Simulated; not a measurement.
## Simulated STM of Au(511)

Aim: Tersoff-Hamann images and vacuum spectra of Au(511).

Program: an electronic-structure code. Level of theory: plane-wave DFT, PBE-D3(BJ), built-in PAW, in the first sound run; inputs show where later runs differ. Results are calculated unless marked as measured.

Report form: the programs' logs are mostly left out.

**1. The structure**

The cell holds 11 atoms: 11 Au. Cell: a = 2.885 Å, b = 7.633 Å, c = 24.852 Å, α = 90.0°, β = 90.0°, γ = 100.9°. Vacuum lies along c.

**2. Relaxing the slab**

The structure is relaxed first, because levels and dipoles at a surface follow the positions of the outer atoms.

Input file input.yaml:

```yaml
crystal:
  lattice:
    - [2.88499567, 0.0, 0.0]
    - [-1.44249783, 7.49543861, 0.0]
    - [0.0, 0.0, 24.851963661]
  atoms:
    - { symbol: Au, position: [0.55555556, 0.11111111, 0.3420252869] }
    - { symbol: Au, position: [0.74074074, 0.48148148, 0.3736202295] }
    - { symbol: Au, position: [0.92592593, 0.85185185, 0.4052151721] }
    - { symbol: Au, position: [0.11111111, 0.22222222, 0.4368101147] }
    - { symbol: Au, position: [0.2962963, 0.59259259, 0.4684050574] }
    - { symbol: Au, position: [0.48148148, 0.96296296, 0.5] }
    - { symbol: Au, position: [0.66666667, 0.33333333, 0.5315949426] }
    - { symbol: Au, position: [0.85185185, 0.7037037, 0.5631898853] }
    - { symbol: Au, position: [0.03703704, 0.07407407, 0.5947848279] }
    - { symbol: Au, position: [0.22222222, 0.44444444, 0.6263797705] }
    - { symbol: Au, position: [0.40740741, 0.81481481, 0.6579747131] }
kpoints:
  mp_grid: { grid: [10, 4, 1] }
hamiltonian:
  xc: pbe
  dispersion: d3bj
scf:
  occupations: { method: fermi_dirac, width: 0.1 }
  convergence: { dr2_threshold: 1.0e-08 }
efield:
  axis: 3
  dipole_correction: true
  ramp_position: 0.97
  ramp_width: 0.06
relax:
  f_tol: 0.015
  max_steps: 90
  constraints: [{ sites: [0, 1, 2] }]
output:
  write_potential: true
  write_density: true
  volumetric_format: npy
```

The run is started by

```console
$ dft run input.yaml --threads 4 --pin off --max-ram 6144MiB --backend cpu --events-out ev --progress --plain --runs-dir out
```

The job ended after 2.5 min (4 threads of Arm Neoverse V2, shared host; peak memory 2 GiB; 9.8 min of CPU time).

Step by step:

```csv
step,energy less that of the first step (eV),largest force component (eV/Å)
1,0.0000,0.5700
2,-0.0810,0.1227
3,-0.0934,0.0354
4,-0.0941,0.0061
```

The atoms that moved most (Å):

```csv
atom,dx,dy,dz,length
Au9,-0.006,0.101,0.273,0.291
Au10,-0.002,0.029,0.125,0.128
Au6,-0.003,0.036,0.101,0.107
Au7,-0.002,-0.016,0.090,0.092
Au4,-0.001,0.000,0.042,0.042
Au8,-0.004,0.016,0.034,0.038
Au5,-0.002,0.026,0.027,0.037
Au11,-0.007,-0.014,0.013,0.021
```

This step gave:

- energy at zero smearing: -144645.4011 eV
- work function, upper face: 5.071 eV
- work function, lower face: 5.045 eV
- dipole along the normal: -0.003189 e·Å
- step between the vacuum levels: 0.02668 eV

The relaxation took 4 steps and lowered the energy by 0.094 eV; the largest force on the free atoms ends at 0.0061 eV/Å.

The work function of the upper face is 5.07 eV.

**3. Images and spectra**

This step: plane-wave DFT, PBE-D3(BJ), built-in PAW; Tersoff-Hamann images.

In the Tersoff-Hamann model the current follows the density of the states between the Fermi level and the bias, at the tip's place. That density is a faint tail, so the mesh is dense, empty bands are added and converged tightly, and narrow windows give the spectrum.

Input file input.yaml:

```yaml
crystal:
  lattice:
    - [2.88499567, -1.0e-09, 0.0]
    - [-1.4424978325, 7.4954386105, 0.0]
    - [0.0, 0.0, 24.851963661]
  atoms:
    - { symbol: Au, position: [0.555555555, 0.11111111, 0.3420252869] }
    - { symbol: Au, position: [0.74074074, 0.48148148, 0.3736202295] }
    - { symbol: Au, position: [0.925925925, 0.85185185, 0.4052151721] }
    - { symbol: Au, position: [0.110864709, 0.2222265361, 0.4384949278] }
    - { symbol: Au, position: [0.2973702737, 0.5960864937, 0.4694753559] }
    - { symbol: Au, position: [0.4829368954, 0.9676995785, 0.5040804273] }
    - { symbol: Au, position: [0.6650683534, 0.331176977, 0.5352340398] }
    - { symbol: Au, position: [0.8515776776, 0.7058858907, 0.5645450373] }
    - { symbol: Au, position: [0.0416703514, 0.0875169435, 0.6057774711] }
    - { symbol: Au, position: [0.2236023605, 0.4483487078, 0.631401777] }
    - { symbol: Au, position: [0.4042088785, 0.8129315509, 0.6585125212] }
kpoints:
  mp_grid: { grid: [22, 8, 1] }
hamiltonian:
  xc: pbe
  dispersion: d3bj
scf:
  occupations: { method: fermi_dirac, width: 0.05 }
  convergence: { dr2_threshold: 1.0e-09 }
  n_extra_bands: 23
efield:
  axis: 3
  dipole_correction: true
  ramp_position: 0.97
  ramp_width: 0.06
output:
  band_densities:
    - { e_range: [-0.3, 0] }
    - { e_range: [-1.0, 0] }
    - { e_range: [-2.0, 0] }
    - { e_range: [0, 0.3] }
    - { e_range: [0, 1.0] }
    - { e_range: [0, 2.0] }
    - { e_range: [-2.0, -1.8] }
    - { e_range: [-1.8, -1.6] }
    - { e_range: [-1.6, -1.4] }
    - { e_range: [-1.4, -1.2] }
    - { e_range: [-1.2, -1.0] }
    - { e_range: [-1.0, -0.8] }
    - { e_range: [-0.8, -0.6] }
    - { e_range: [-0.6, -0.4] }
    - { e_range: [-0.4, -0.2] }
    - { e_range: [-0.2, 0.0] }
    - { e_range: [0.0, 0.2] }
    - { e_range: [0.2, 0.4] }
    - { e_range: [0.4, 0.6] }
    - { e_range: [0.6, 0.8] }
    - { e_range: [0.8, 1.0] }
    - { e_range: [1.0, 1.2] }
    - { e_range: [1.2, 1.4] }
    - { e_range: [1.4, 1.6] }
    - { e_range: [1.6, 1.8] }
    - { e_range: [1.8, 2.0] }
  band_residual_tolerance: 0.0001
  dos: { projected: true, e_range: [-5, 4] }
  write_potential: true
  write_density: true
  volumetric_format: npy
```

It took 4.3 min on 4 threads; peak memory 5.9 GiB.

This step gave:

```
energy at zero smearing        : -144645.4175 eV
work function, upper face      : 5.067 eV
work function, lower face      : 5.038 eV
dipole along the normal        : -0.003439 e·Å
decay constant at -0.3 V       : 1.210 Å⁻¹
decay constant at -1 V         : 1.241 Å⁻¹
decay constant at -2 V         : 1.287 Å⁻¹
decay constant at +0.3 V       : 1.203 Å⁻¹
decay constant at +1 V         : 1.167 Å⁻¹
decay constant at +2 V         : 1.050 Å⁻¹
step between the vacuum levels : 0.02878 eV
```

Tip height over the top atom over a1 and a2. Constant current at the density 4.835e-04 e/Å^3, sample bias +2 V.

Values in Å, 12 rows by 16 columns, each cell a mean:
```
3.16 3.17 3.18 3.19 3.20 3.21 3.22 3.22 3.22 3.21 3.21 3.20 3.19 3.18 3.17 3.16
3.29 3.29 3.30 3.31 3.32 3.33 3.34 3.34 3.33 3.33 3.32 3.31 3.30 3.29 3.28 3.28
3.29 3.30 3.31 3.32 3.33 3.34 3.34 3.34 3.33 3.32 3.32 3.30 3.29 3.29 3.29 3.29
3.20 3.21 3.22 3.23 3.24 3.24 3.24 3.24 3.23 3.22 3.21 3.20 3.19 3.19 3.19 3.19
3.03 3.04 3.05 3.06 3.07 3.07 3.06 3.06 3.05 3.04 3.03 3.02 3.01 3.01 3.01 3.02
2.87 2.88 2.89 2.89 2.90 2.89 2.89 2.88 2.87 2.86 2.85 2.84 2.84 2.84 2.85 2.86
2.74 2.75 2.76 2.76 2.76 2.76 2.75 2.74 2.73 2.72 2.71 2.70 2.70 2.71 2.72 2.73
2.61 2.62 2.62 2.62 2.62 2.61 2.60 2.59 2.58 2.57 2.56 2.56 2.56 2.57 2.58 2.60
2.43 2.44 2.44 2.44 2.43 2.42 2.41 2.40 2.39 2.38 2.38 2.38 2.39 2.40 2.41 2.42
2.36 2.36 2.36 2.36 2.35 2.35 2.34 2.34 2.33 2.33 2.33 2.33 2.34 2.34 2.35 2.35
2.57 2.57 2.57 2.57 2.58 2.59 2.59 2.60 2.60 2.60 2.60 2.60 2.59 2.58 2.58 2.57
2.90 2.91 2.91 2.92 2.93 2.94 2.95 2.96 2.96 2.96 2.95 2.95 2.93 2.92 2.91 2.91
```
Columns: a1 from 0 to 0.95; rows upwards: a2 from 0 to 0.963.

Tip height over the top atom over a1 and a2. Constant current at the density 7.304e-06 e/Å^3, sample bias +2 V.

Values in Å, 12 rows by 16 columns, each cell a mean:
```
5.13 5.13 5.13 5.13 5.13 5.13 5.14 5.14 5.14 5.14 5.14 5.13 5.13 5.13 5.13 5.13
5.20 5.21 5.21 5.21 5.21 5.21 5.21 5.21 5.21 5.21 5.21 5.21 5.21 5.21 5.20 5.20
5.22 5.22 5.22 5.22 5.22 5.22 5.22 5.22 5.22 5.22 5.22 5.22 5.22 5.22 5.22 5.22
5.17 5.17 5.17 5.18 5.18 5.18 5.18 5.18 5.18 5.17 5.17 5.17 5.17 5.17 5.17 5.17
5.07 5.08 5.08 5.08 5.08 5.08 5.08 5.08 5.08 5.08 5.07 5.07 5.07 5.07 5.07 5.07
4.95 4.95 4.96 4.96 4.96 4.96 4.96 4.96 4.95 4.95 4.95 4.95 4.95 4.95 4.95 4.95
4.82 4.82 4.83 4.83 4.83 4.83 4.82 4.82 4.82 4.82 4.82 4.82 4.82 4.82 4.82 4.82
4.70 4.70 4.70 4.70 4.70 4.70 4.70 4.70 4.70 4.70 4.70 4.70 4.70 4.70 4.70 4.70
4.62 4.62 4.62 4.62 4.62 4.62 4.62 4.62 4.62 4.62 4.61 4.62 4.62 4.62 4.62 4.62
4.65 4.65 4.65 4.65 4.65 4.65 4.66 4.66 4.66 4.66 4.66 4.66 4.66 4.65 4.65 4.65
4.80 4.80 4.80 4.81 4.81 4.81 4.81 4.81 4.81 4.81 4.81 4.81 4.81 4.81 4.81 4.81
4.98 4.98 4.99 4.99 4.99 4.99 4.99 4.99 4.99 4.99 4.99 4.99 4.99 4.99 4.99 4.98
```
Columns: a1 from 0 to 0.95; rows upwards: a2 from 0 to 0.963.

Tip height over the top atom over a1 and a2. Constant current at the density 9.477e-05 e/Å^3, sample bias -1 V.

Values in Å, 12 rows by 16 columns, each cell a mean:
```
3.17 3.17 3.18 3.19 3.20 3.21 3.22 3.22 3.22 3.21 3.21 3.20 3.19 3.18 3.17 3.16
3.26 3.27 3.28 3.29 3.30 3.31 3.31 3.32 3.31 3.31 3.30 3.29 3.27 3.27 3.26 3.26
3.26 3.27 3.28 3.29 3.30 3.31 3.31 3.31 3.30 3.29 3.28 3.27 3.26 3.25 3.25 3.25
3.16 3.17 3.18 3.19 3.20 3.20 3.20 3.20 3.19 3.18 3.17 3.16 3.15 3.14 3.14 3.15
2.98 2.99 3.00 3.01 3.01 3.02 3.01 3.01 2.99 2.98 2.97 2.96 2.95 2.95 2.95 2.96
2.81 2.82 2.83 2.84 2.84 2.84 2.83 2.82 2.81 2.80 2.79 2.78 2.78 2.78 2.79 2.80
2.70 2.71 2.72 2.72 2.72 2.72 2.71 2.70 2.69 2.68 2.67 2.66 2.66 2.67 2.68 2.69
2.61 2.61 2.62 2.62 2.62 2.61 2.60 2.59 2.58 2.57 2.56 2.56 2.57 2.57 2.58 2.59
2.50 2.50 2.51 2.51 2.50 2.49 2.49 2.48 2.47 2.46 2.46 2.46 2.47 2.47 2.48 2.49
2.49 2.49 2.49 2.49 2.49 2.49 2.49 2.49 2.48 2.48 2.48 2.48 2.48 2.49 2.49 2.49
2.68 2.68 2.68 2.69 2.70 2.70 2.71 2.71 2.71 2.71 2.71 2.71 2.70 2.70 2.69 2.69
2.95 2.95 2.96 2.97 2.98 2.99 2.99 3.00 3.00 3.00 3.00 2.99 2.98 2.97 2.96 2.95
```
Columns: a1 from 0 to 0.95; rows upwards: a2 from 0 to 0.963.

Tip height over the top atom over a1 and a2. Constant current at the density 1.544e-04 e/Å^3, sample bias -2 V.

Values in Å, 12 rows by 16 columns, each cell a mean:
```
3.15 3.16 3.17 3.18 3.19 3.20 3.21 3.22 3.22 3.21 3.20 3.19 3.17 3.16 3.15 3.15
3.26 3.27 3.28 3.29 3.30 3.31 3.32 3.32 3.32 3.31 3.30 3.29 3.27 3.26 3.26 3.25
3.26 3.27 3.29 3.30 3.31 3.31 3.32 3.31 3.31 3.30 3.29 3.28 3.26 3.26 3.25 3.25
3.17 3.18 3.19 3.20 3.21 3.21 3.21 3.21 3.20 3.19 3.18 3.17 3.16 3.15 3.15 3.16
2.99 3.00 3.01 3.02 3.02 3.03 3.02 3.01 3.00 2.99 2.98 2.97 2.96 2.96 2.96 2.97
2.81 2.82 2.83 2.84 2.84 2.84 2.83 2.83 2.81 2.80 2.79 2.78 2.77 2.78 2.79 2.80
2.69 2.70 2.71 2.71 2.71 2.71 2.70 2.69 2.67 2.66 2.65 2.65 2.65 2.65 2.66 2.68
2.59 2.60 2.60 2.60 2.60 2.59 2.58 2.57 2.55 2.54 2.54 2.54 2.54 2.55 2.56 2.57
2.46 2.47 2.47 2.47 2.47 2.46 2.45 2.44 2.43 2.42 2.42 2.42 2.43 2.43 2.44 2.46
2.44 2.44 2.44 2.44 2.44 2.44 2.44 2.43 2.43 2.43 2.43 2.43 2.43 2.43 2.44 2.44
2.63 2.63 2.63 2.64 2.65 2.66 2.67 2.67 2.68 2.68 2.67 2.67 2.66 2.65 2.64 2.64
2.92 2.92 2.93 2.94 2.95 2.97 2.98 2.98 2.99 2.98 2.98 2.97 2.95 2.94 2.93 2.92
```
Columns: a1 from 0 to 0.95; rows upwards: a2 from 0 to 0.963.

Density over a1 and a2. Constant height 5 Å over the top atom, sample bias -2 V.

Values in units of 1e-6 e/Å³, 12 rows by 16 columns, each cell a mean:
```
1.3 1.3 1.3 1.3 1.3 1.3 1.3 1.4 1.4 1.3 1.3 1.3 1.3 1.3 1.3 1.3
1.5 1.5 1.6 1.6 1.6 1.6 1.6 1.6 1.6 1.6 1.6 1.6 1.5 1.5 1.5 1.5
1.5 1.5 1.5 1.6 1.6 1.6 1.6 1.6 1.6 1.6 1.5 1.5 1.5 1.5 1.5 1.5
1.3 1.3 1.3 1.3 1.3 1.3 1.3 1.3 1.3 1.3 1.3 1.3 1.3 1.3 1.3 1.3
1.0 1.0 1.0 1.0 1.0 1.0 1.0 1.0 1.0 1.0 1.0 1.0 1.0 1.0 1.0 1.0
0.7 0.7 0.7 0.7 0.7 0.7 0.7 0.7 0.7 0.7 0.7 0.7 0.7 0.7 0.7 0.7
0.5 0.5 0.5 0.5 0.5 0.5 0.5 0.5 0.5 0.5 0.5 0.5 0.5 0.5 0.5 0.5
0.4 0.4 0.4 0.4 0.4 0.4 0.4 0.4 0.4 0.4 0.4 0.4 0.4 0.4 0.4 0.4
0.4 0.4 0.4 0.4 0.4 0.4 0.4 0.4 0.4 0.4 0.4 0.4 0.4 0.4 0.4 0.4
0.5 0.5 0.5 0.5 0.5 0.5 0.5 0.5 0.5 0.5 0.5 0.5 0.5 0.5 0.5 0.5
0.7 0.7 0.7 0.7 0.7 0.7 0.7 0.7 0.7 0.7 0.7 0.7 0.7 0.7 0.7 0.7
1.0 1.0 1.0 1.0 1.0 1.0 1.0 1.0 1.0 1.0 1.0 1.0 1.0 1.0 1.0 1.0
```
Columns: a1 from 0 to 0.95; rows upwards: a2 from 0 to 0.963.

Local density of states 4 A over the top atom against energy, zero at the Fermi level; values in e/(Å³ eV):

```csv
energy (eV),mean over the cell,over Au (atom 11)
-1.90,4.7e-6,1.1e-5
-1.70,4.1e-6,9.4e-6
-1.50,3.2e-6,7.3e-6
-1.30,3.2e-6,7.0e-6
-1.10,4.0e-6,8.1e-6
-0.90,5.6e-6,1.2e-5
-0.70,3.8e-6,7.7e-6
-0.50,9.6e-6,1.9e-5
-0.30,1.0e-5,2.0e-5
-0.10,1.1e-5,2.2e-5
0.10,1.2e-5,2.2e-5
0.30,1.3e-5,2.7e-5
0.50,1.4e-5,2.8e-5
0.70,1.7e-5,3.4e-5
0.90,2.0e-5,4.2e-5
1.10,3.7e-5,7.4e-5
1.30,3.1e-5,6.2e-5
1.50,5.5e-5,1.0e-4
1.70,5.4e-5,1.0e-4
1.90,4.7e-5,7.4e-5
```

States from 0 to 1 eV. Planar mean of the window's density against height over the top atom:

```csv
height over the top atom (Å),planar mean of the window's density (e/Å³)
1.50,0.00372
1.75,0.00229
2.00,0.00137
2.25,8.0e-4
2.50,4.7e-4
2.75,2.7e-4
3.00,1.5e-4
3.25,8.7e-5
3.50,4.9e-5
3.75,2.7e-5
4.00,1.5e-5
4.25,8.5e-6
4.50,4.7e-6
4.75,2.6e-6
5.00,1.4e-6
5.25,8.0e-7
5.50,4.5e-7
5.75,2.5e-7
6.00,1.4e-7
6.25,7.7e-8
6.50,4.3e-8
6.75,2.4e-8
```

Projected DOS per atom over height of the atomic layer and energy from the Fermi level. Layers: Au Au Au Au Au Au Au Au Au Au Au from below.

Ten even steps from '0' (0.10 states/eV) to '9' (3.46 states/eV), each cell a mean:
```
00000000000
00000000000
00000000000
00000000000
00000000000
00000000000
00000000000
00000000000
00000000000
00000000000
00000000000
00000000000
00000000000
22211112223
97776767778
99764555698
88644555688
88645554688
86644444668
66666665655
55766766765
45556665655
```
Columns: height of the atomic layer (Å) from 8.5 to 16.4 (not evenly spaced); rows upwards: energy from the Fermi level (eV) from -4.97 to 3.92.

Band density in the ca plane at fractional y = 0.088, with atoms of Au within 0.2 Å of it.

Ten steps, logarithmic in the rise over the least value, from '0' (0.00 × 1e-2 Å⁻³) to '9' (2.59 × 1e-2 Å⁻³), each cell a mean:
```
00123566665444555555555457898655432110000000
00124567786534555555655556777654432110000000
00134677898643445556665555565554432110000000
00134688898743445556665544555554432110000000
00124677897633445556655555666554432110000000
00124567776534555555555556787654432110000000
00123456665445555555554457898655432110000000
00123456655445666555544447998665432110000000
```
Columns run along c (16.0 Å, from fractional 0.22 to 0.86 of the cell), rows up along a (2.9 Å). Atoms in or near the plane, at fractional coordinates: Au at (0.34, 0.56), Au at (0.61, 0.04).

Band density in the ca plane at fractional y = 0.088, with atoms of Au within 0.2 Å of it.

Ten steps, logarithmic in the rise over the least value, from '0' (0.00 × 1e-2 Å⁻³) to '9' (9.81 × 1e-2 Å⁻³), each cell a mean:
```
00123456665434455544444447898654321100000000
00123566786533444445554446777554321100000000
00124577898643344455655445555544321100000000
00124678898743334456665444555443321100000000
00124577797643344455555445665544321100000000
00123566776433444445554446787654321100000000
00123456655434455544444447898654321100000000
00123455555444556554444447998654321100000000
```
Columns run along c (16.0 Å, from fractional 0.22 to 0.86 of the cell), rows up along a (2.9 Å). Atoms in or near the plane, at fractional coordinates: Au at (0.34, 0.56), Au at (0.61, 0.04).

Band density in the ca plane at fractional y = 0.088, with atoms of Au within 0.2 Å of it.

Ten steps, logarithmic in the rise over the least value, from '0' (0.00 Å⁻³) to '9' (0.60 Å⁻³), each cell a mean:
```
00001234555322344422222247998642110000000000
00012356887521233234432235787532110000000000
00012468999631122245554223454322110000000000
00012468999741112246664322333222110000000000
00012467898631222245553224555322110000000000
00011346787522233334332236887532110000000000
00001234454322345432222247998642110000000000
00001233333223455432221247998642110000000000
```
Columns run along c (16.0 Å, from fractional 0.22 to 0.86 of the cell), rows up along a (2.9 Å). Atoms in or near the plane, at fractional coordinates: Au at (0.34, 0.56), Au at (0.61, 0.04).

By hand: a state at energy E under a flat barrier decays with κ = 0.512 √(barrier in eV) Å⁻¹. For the window at +0.3 V the mean barrier is 5.07 − (+0.15) = 4.92 eV, so κ = 1.14 Å⁻¹ for states at the zone centre; the fit gives 1.20 Å⁻¹. It is larger, as for states with momentum along the surface, which decay faster.

Over the biases and setpoints the corrugation runs from 0.51 to 1.1 Å.

**4. Varying the input**

A run with a changed input: it repeats the earlier run that gave the images with kpoints.mp_grid.grid from [22, 8, 1] to [5, 2, 1]; its output block differs too.

input.yaml, the sections that differ from step 3:

```yaml
kpoints:
  mp_grid: { grid: [5, 2, 1] }
output:
  band_densities: [{ e_range: [-1.0, 0] }, { e_range: [0, 1.0] }]
  write_potential: true
  write_density: true
  volumetric_format: npy
# crystal, hamiltonian, scf, efield: as in step 3
```

Run time: 16 s. Hardware: 4 threads; peak memory 1.6 GiB; 64 s of CPU time.

```csv
quantity,this run,earlier run,difference
"work function, upper face (eV)",5.044,5.067,-0.023
"work function, lower face (eV)",5.015,5.038,-0.023
dipole along the normal (e·Å),-0.003484,-0.003439,-4.5e-5
decay constant at -1 V (Å⁻¹),1.254,1.241,0.013
"corrugation at -1 V, setpoint from 3 Å (Å)",1.039,0.8959,0.14
decay constant at +1 V (Å⁻¹),1.179,1.167,0.012
"corrugation at +1 V, setpoint from 3 Å (Å)",0.8326,0.9947,-0.16
```

What moves beyond 0.01 in its unit (for the dipole 0.5 % and 5e-5 e·Å, for corrugations under 0.1 Å a tenth of their size): corrugation at +1 V, setpoint from 3 Å (-0.162 Å), corrugation at -1 V, setpoint from 3 Å (+0.143 Å), work function, lower face (-0.0229 eV), work function, upper face (-0.0225 eV) and decay constant at -1 V (+0.0128 Å⁻¹), among others.

The change shows in the results, which are not taken further.

(Continued in part 2 of 2.)

[Logs are printed without paths, hosts, clocks, repeated set-up lines and the standing remarks that a program may print on its own settings, such as how far it seeks lower states.]

[Hosts, paths, dates, database ids (printed as entryN), source tags and the programs' standing remarks are cut or masked in the printed files.]
